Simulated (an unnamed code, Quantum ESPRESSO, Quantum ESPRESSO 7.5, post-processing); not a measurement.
# 5 layers of MgO(001) between Pt(100) leads: ballistic transmission

How well does the junction conduct in the ballistic limit? It is: 5 layers of MgO(001) between Pt(100) leads.

Main program and level: Quantum ESPRESSO 7.5; plane-wave DFT, PBE, GBRV ultrasoft pseudopotentials (cross-check by the unnamed code with PAW datasets).

This is a report of a sequence of runs, with most program output left out.

## (1) Set-up

The cell holds 27 atoms: 17 Pt, 5 O and 5 Mg. Its edges and angles: a = 2.807 Å, b = 2.807 Å, c = 44.960 Å, α = 90.0°, β = 90.0°, γ = 90.0°. It derives from MgO. Regions: left lead, 8 atoms (8 Pt); channel, 11 atoms (5 O, 5 Mg and 1 Pt); right lead, 8 atoms (8 Pt). The structure is stacked along c, and the current runs across the ab planes.

## (2) SCF with pw.x

One periodic cell holds a stretch of lead, the junction and more lead; the atoms stay as built.

Contents of scf.in:

```
&control
  prefix = 'scf'
  outdir = './out'
  pseudo_dir = './pseudo'
  calculation = 'scf'
  tprnfor = .true.
/
&system
  ibrav = 0
  nat = 27
  ntyp = 3
  ecutwfc = 40
  ecutrho = 200
  occupations = 'smearing'
  smearing = 'mv'
  degauss = 0.01
/
&electrons
  conv_thr = 1e-07
  mixing_beta = 0.25
  electron_maxstep = 120
  mixing_mode = 'local-TF'
/
ATOMIC_SPECIES
  Pt  195.0840  pt_pbe_v1.4.uspp.F.UPF
  O   15.9990  o_pbe_v1.2.uspp.F.UPF
  Mg  24.3050  mg_pbe_v1.4.uspp.F.UPF
CELL_PARAMETERS angstrom
  2.80721392131059 0.00000000000000 0.00000000000000
  0.00000000000000 2.80721392131059 0.00000000000000
  0.00000000000000 0.00000000000000 44.96000000000000
ATOMIC_POSITIONS crystal
  Pt  0.000000000000 0.000000000000 0.000000000000
  Pt  0.500000000000 0.500000000000 0.044150355872
  Pt  0.000000000000 0.000000000000 0.088300711744
  Pt  0.500000000000 0.500000000000 0.132451067616
  Pt  0.000000000000 0.000000000000 0.176601423488
  Pt  0.500000000000 0.500000000000 0.220751779359
  Pt  0.000000000000 0.000000000000 0.264902135231
  Pt  0.500000000000 0.500000000000 0.309052491103
[... 15 atom lines left out ...]
  Pt  0.000000000000 0.000000000000 0.823398576512
  Pt  0.500000000000 0.500000000000 0.867548932384
  Pt  0.000000000000 0.000000000000 0.911699288256
  Pt  0.500000000000 0.500000000000 0.955849644128
K_POINTS automatic
  8 8 1 0 0 0
```

Launch:

```
$ OMP_NUM_THREADS=1 mpirun -n 4 pw.x -nk 4 -in scf.in > scf.out
```

Hardware: 4 MPI ranks of Arm Neoverse V2, shared host.

This step gave:

```
free energy  : -59469.4580 eV
Fermi energy : 19.08 eV
```

Routines nest. By routine:

```tsv
routine	calls
PWSCF	1
electrons	1
c_bands	41
cegterg	164
h_psi	765
fftw	194366
vloc_psi	765
calbec	945
add_vuspsi	765
s_psi	765
h_psi:calbec	765
sum_band	41
cdiaghg	761
init_run	1
```

The run needed 41 iterations to bring the estimated error under 1e-07 Ry; the largest force on any atom, held or free, is 1.95 eV/Å.

## (3) The open system

prefixt takes both regions from one run: the lead from 0 to bdl, the scattering region from bdl to bds (units of alat). ikind = 1 puts the same lead on both sides. The program's T_tot counts both spins in a run without spin; the tables below give T per spin.

Contents of cond.in:

```
&inputcond
  outdir = './out'
  prefixt = 'scf'
  tran_file = 'cond.dat'
  bdl = 2.8284271247
  bds = 16.0158795376
  ikind = 1
  ewind = 4.0
  epsproj = 1e-05
  nz1 = 7
  energy0 = 0.4
  denergy = -0.4
/
21
  0.00000000 0.00000000 0.01000000
  0.00000000 0.10000000 0.04000000
  0.00000000 0.20000000 0.04000000
  0.00000000 0.30000000 0.04000000
  0.00000000 0.40000000 0.04000000
  0.00000000 0.50000000 0.02000000
  0.10000000 0.10000000 0.04000000
  0.10000000 0.20000000 0.08000000
  0.10000000 0.30000000 0.08000000
  0.10000000 0.40000000 0.08000000
  0.10000000 0.50000000 0.04000000
  0.20000000 0.20000000 0.04000000
  0.20000000 0.30000000 0.08000000
  0.20000000 0.40000000 0.08000000
  0.20000000 0.50000000 0.04000000
  0.30000000 0.30000000 0.04000000
  0.30000000 0.40000000 0.08000000
  0.30000000 0.50000000 0.04000000
  0.40000000 0.40000000 0.04000000
  0.40000000 0.50000000 0.04000000
  0.50000000 0.50000000 0.01000000
3
```

Launch:

```
$ OMP_NUM_THREADS=1 mpirun -n 4 pwcond.x -in cond.in > cond.out
```

The job ended (4 MPI ranks).

This step gave:

* lead channels at the Fermi level, one spin: 1.980
* transmission at the Fermi level, one spin: 2.10e-4
* conductance: 2.10e-4 G₀

Per spin; mean over the k mesh across the current. The open channels, zone mean by energy, zero at the Fermi level:

```tsv
energy (eV)	open channels, zone mean
-0.400	2.4
0.000	1.98
0.400	1.05
```

Per spin; mean over the k mesh across the current. Transmission, zone mean against energy, zero at the Fermi level:

```tsv
energy (eV)	transmission, zone mean
-0.400	7.2e-5
0.000	2.1e-4
0.400	5.3e-4
```

At 0.000 eV; k in fractions of b1, b2. Transmission by k point:

```tsv
k1	k2	weight	t	channels
0	0	0.01	0.007614	4
0	0.1	0.04	0.002469	2
0	0.2	0.04	1.33e-5	2
0	0.3	0.04	2.39e-5	3
0	0.4	0.04	1.10e-5	4
0	0.5	0.02	0	2
0.1	0.1	0.04	7.18e-4	2
0.1	0.2	0.08	5.75e-6	2
0.1	0.3	0.08	7.05e-6	1
0.1	0.4	0.08	2.15e-6	2
0.1	0.5	0.04	8.65e-6	4
0.2	0.2	0.04	3.00e-7	2
0.2	0.3	0.08	5.00e-7	2
0.2	0.4	0.08	0	0
0.2	0.5	0.04	3.00e-7	4
0.3	0.3	0.04	3.00e-7	2
0.3	0.4	0.08	3.52e-5	1
0.3	0.5	0.04	2.00e-6	4
0.4	0.4	0.04	8.00e-7	2
0.4	0.5	0.04	0	0
0.5	0.5	0.01	3.70e-6	2
```

Routines nest. By routine:

```tsv
routine	calls
PWCOND	1
scatter_forw	126
local	21
compbs	63
compbs_2	63
init	1
poten	1
```

The run is unpolarised; a magnetic state was not tried, may lie lower and would change T.

At no point does T exceed the number of channels.

## (4) The open system, with ewind = 6.0 and epsproj = 1e-07

How much does a setting matter? One run is repeated with a change.

cond.w.in, as its differences from the input of step 3:

```diff
@@ -3,3 +3,3 @@
   prefixt = 'scf'
-  tran_file = 'cond.dat'
+  tran_file = 'cond.w.dat'
   bdl = 2.8284271247
@@ -7,4 +7,4 @@
   ikind = 1
-  ewind = 4.0
-  epsproj = 1e-05
+  ewind = 6.0
+  epsproj = 1e-07
   nz1 = 7
```

Launch:

```
$ OMP_NUM_THREADS=1 mpirun -n 4 pwcond.x -in cond.w.in > cond.w.out
```

Hardware: 4 MPI ranks.

Beside the run it was changed from:

```tsv
quantity	this run	unchanged run	difference
transmission at the Fermi level, one spin	2.10e-4	2.10e-4	5.2e-8
lead channels at the Fermi level, one spin	1.980	1.980	0
```

Over all energies T moves by up to 5.3e-8, at 0 eV.

The physical values in this table stay within 0.05 %.

## (5) Cross-check with the unnamed code

As a check, the same structure is run in the unnamed code.

Level of this step: plane-wave DFT, PBE, unnamed-code PAW (unnamed code).

Contents of input.yaml:

```yaml
crystal:
  lattice:
    - [2.8072139213, 0.0, 0.0]
    - [0.0, 2.8072139213, 0.0]
    - [0.0, 0.0, 44.96]
  atoms:
    - { symbol: Pt, position: [0.0, 0.0, 0.0] }
    - { symbol: Pt, position: [0.5, 0.5, 0.0441503559] }
    - { symbol: Pt, position: [0.0, 0.0, 0.0883007117] }
    - { symbol: Pt, position: [0.5, 0.5, 0.1324510676] }
    - { symbol: Pt, position: [0.0, 0.0, 0.1766014235] }
    - { symbol: Pt, position: [0.5, 0.5, 0.2207517794] }
    - { symbol: Pt, position: [0.0, 0.0, 0.2649021352] }
    - { symbol: Pt, position: [0.5, 0.5, 0.3090524911] }
[... 15 atom lines left out ...]
    - { symbol: Pt, position: [0.0, 0.0, 0.8233985765] }
    - { symbol: Pt, position: [0.5, 0.5, 0.8675489324] }
    - { symbol: Pt, position: [0.0, 0.0, 0.9116992883] }
    - { symbol: Pt, position: [0.5, 0.5, 0.9558496441] }
kpoints:
  mp_grid: { grid: [8, 8, 1] }
hamiltonian:
  xc: pbe
scf:
  occupations: { method: fermi_dirac, width: 0.1 }
  convergence: { dr2_threshold: 1.0e-08 }
output:
  transmission: { leads: [[0, 2]], e_range: [-0.4, 0.4], de: 0.4, kmesh: [10, 10] }
  write_potential: true
  write_density: true
  volumetric_format: npy
```

Launch:

```
$ dft run input.yaml --threads 4 --pin off --max-ram 8192MiB --backend cpu --events-out ev --progress --plain --runs-dir out
```

Run time: 40 s. Hardware: 4 threads; peak memory 2 GiB; 2.5 min of CPU time.

Read from the output:

| Property | Result |
| --- | --- |
| free energy | -225359.0345 eV |
| energy at zero smearing | -225358.5353 eV |
| smearing term TS | 0.9984 eV |
| Fermi energy | 19.77 eV |
| symmetry operations | 16 |
| transmission at the Fermi level, one spin | 2.26e-4 |
| lead channels at the Fermi level, one spin | 2 |
| step of the lead's Hamiltonian over a period | 2.4 meV |

Per spin; mean over the k mesh across the current. Transmission, zone mean against energy, zero at the Fermi level:

```tsv
energy (eV)	transmission, zone mean
-0.400	7.8e-5
0.000	2.3e-4
0.400	5.7e-4
```

Per spin; mean over the k mesh across the current. The open channels, zone mean by energy, zero at the Fermi level:

```tsv
energy (eV)	open channels, zone mean
-0.400	2.4
0.000	2
0.400	1.05
```

The unnamed code finds T = 2.3e-4 against pwcond's 2.1e-4.

## (6) All levels side by side

All levels:

```tsv
step	T at the Fermi level (per spin)	conductance (G0)	r.m.s. T(E) from the first	CPU time of the step (s)	peak memory (GiB)
unnamed code	2.26e-4	-	0	148.4	2.038
pwcond	2.10e-4	2.10e-4	2.50e-5	-	-
pwcond, changed setting	2.10e-4	2.10e-4	2.50e-5	-	-
```

Per spin; mean over the k mesh across the current. Transmission, zone mean against energy, zero at the Fermi level:

```tsv
energy (eV)	unnamed code	pwcond	pwcond, changed setting
-0.400	7.8e-5	7.2e-5	7.2e-5
0.000	2.3e-4	2.1e-4	2.1e-4
0.400	5.7e-4	5.3e-4	5.3e-4
```

## (7) Worked from the printed numbers

The Landauer sum over the mesh, Σ w T = 0.0400 × 0.00247 + 0.0100 × 0.00761 + 0.0400 × 0.000718 + … = 2.10e-4.

G = 0.00021 × 77.48 µS = 0.0163 µS a cell. Times the area of 7.880 Å², the resistance-area product is A/G = 4840 fΩ m², the leads' contact resistance included.

## (8) Summary of results

| Property | Result |
| --- | --- |
| conductance from T at the Fermi level, a cell (G₀ = 2e²/h) | 2.1e-4 G₀ |
| conductance per area | 0.207 S/μm² |
| lead channels per spin | 1.98 |
| the same conductance by the unnamed code | 2.3e-4 G₀ |

**Reading.** The junction conducts 2.1e-4 G₀ a cell at the Fermi level (PBE, GBRV ultrasoft). At the Fermi level the junction passes 0.011 % of what the leads offer, the tunnelling regime. At the Fermi level pwcond and the unnamed code differ by 7.0 %. Points with over 2.5 times the mean carry 97 % of T, so the mean leans on few points, and the mesh was not tested. Over -0.4 to 0.4 eV, T lies between 7.2e-5 and 5.3e-4 per spin. The geometry is as built, not relaxed, and the leads are short. A semilocal barrier gap is too small, so real barriers mostly pass less. Spin-orbit coupling is left out; depending on the atoms that carry the levels of interest, it can split and shift them by tenths of an eV to an eV or more.

[Logs are printed without paths, hosts, clocks, repeated set-up lines and the standing remarks that a program may print on its own settings, such as how far it seeks lower states.]

[Hosts, paths, dates, database ids (printed as entryN), source tags and the programs' standing remarks are cut or masked in the printed files.]

[Maps of the electrostatic potential energy from the unnamed code leave out the sawtooth potential of an applied field or a dipole correction, so their vacuum need not be flat; planar profiles and work functions include it.]
